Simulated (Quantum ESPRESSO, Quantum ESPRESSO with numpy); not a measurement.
# Ga4As3P (ordered alloy, x = 0.25, cubic ordering, run in its primitive cell, cell built by hand): Seebeck coefficient, 300 K against p-type doping, fitted and tested on a withheld row

The structure was built from a prototype and need not be the compound's stable phase.

System: Ga4As3P (ordered alloy, x = 0.25, cubic ordering, run in its primitive cell, cell built by hand), 1 P, 3 As and 4 Ga in the cell, space group P-43m. Cell as run: a = 5.598, b = 5.598, c = 5.598 Å, angles 90.0, 90.0, 90.0°, 8 atoms.

Method: DFT PBEsol, scalar-relativistic, plane waves, GBRV ultrasoft pseudopotentials (Quantum ESPRESSO 7.5). Settings shared by all rows: cutoff 45 Ry. The valence top is 3-fold degenerate, so holes have several branches whose masses depend on direction. Spin–orbit coupling, left out here, would split a branch off, which lowers the hole density of states and the p-type Seebeck coefficient. Semilocal functionals usually give gaps that are too small, and light masses that are too light along with them. Spin–orbit coupling is left out, which can shift and split bands of the heavier elements.

Mean of the diagonal.

Computed values, one withheld:

```csv
p-type doping (cm⁻³),"Seebeck coefficient, 300 K (μV/K)"
1.000e17,723.0
1.000e18,525.0
3.000e18,431.3
1.000e19,?
3.000e19,241.7
1.000e20,149.1
3.000e20,83.0
1.000e21,42.7
```

Q: What Seebeck coefficient, 300 K should the row at p-type doping = 1.000e19 cm⁻³ hold? Fit a suitable law to the other rows.

**Law.** For a non-degenerate semiconductor the Seebeck coefficient moves by (k/e) ln 10 = 198 μV/K for each decade of carriers, a straight line in log10 n. Only rows with |S| over 200 μV/K (a picked bound, near the onset of degeneracy) and past any maximum of |S| are used. In symbols, S = c0 + c1 log10 n, with Seebeck coefficient, 300 K in μV/K.

**Fit.** Least squares on 4 rows: the means are 18.2385 for log10 n and 480.25 for the value; the sums about the means are Sxx = 3.18153 and Sxy = -618.438. So c1 = Sxy/Sxx = -194.384 and c0 = 480.25 − c1 × 18.2385 = 4025.52.

```csv
p-type doping (cm⁻³),log10 n,computed,fit,computed − fit
1.000e17,17,723.0,720.99,2.01
1.000e18,18,525.0,526.61,-1.61
3.000e18,18.477,431.3,433.89,-2.59
3.000e19,19.477,241.7,239.50,2.20
```

The slope is -194 μV/K a decade, 98 % of the non-degenerate 198.

**Prediction.** At p-type doping = 1.000e19 cm⁻³, log10 n = 19, so the law predicts 332.22 μV/K. The computed value is 330.4 μV/K, 1.82 below the prediction (0.5 % of it). The row lies between fitted rows, so this is an interpolation. The miss is about equal to the rms residual of the fit, 2.13.

Measured cost of this study's runs, whether or not they are used above (Quantum ESPRESSO's pw.x, PBEsol, Ga4As3P, 8 atoms, cutoff 45 Ry), all on 4 MPI ranks of Arm Neoverse N1, shared host:

| run | k-mesh | dense mesh | runs | wall time |
| --- | --- | --- | --- | --- |
| SCF | 4×4×4 | – | 2 | 59 to 88 s each |
| cell relaxation | 4×4×4 | – | 1 | 6.5 min |
| states at fixed density | 10×10×10 | 10×10×10 | 1 | 3.5 min |
| bands at fixed density | – | – | 2 | 3.3 to 11 min each |

Each time is that of one step. Some steps read the files of earlier runs, which need not all be listed here.

[Launcher and loader lines and one remark on files are left out of these logs.]

[Logs are printed without paths, hosts, clocks, repeated set-up lines and the standing remarks that a program may print on its own settings, such as how far it seeks lower states.]

[Hosts, paths, dates, database ids (printed as entryN), source tags and the programs' standing remarks are cut or masked in the printed files.]
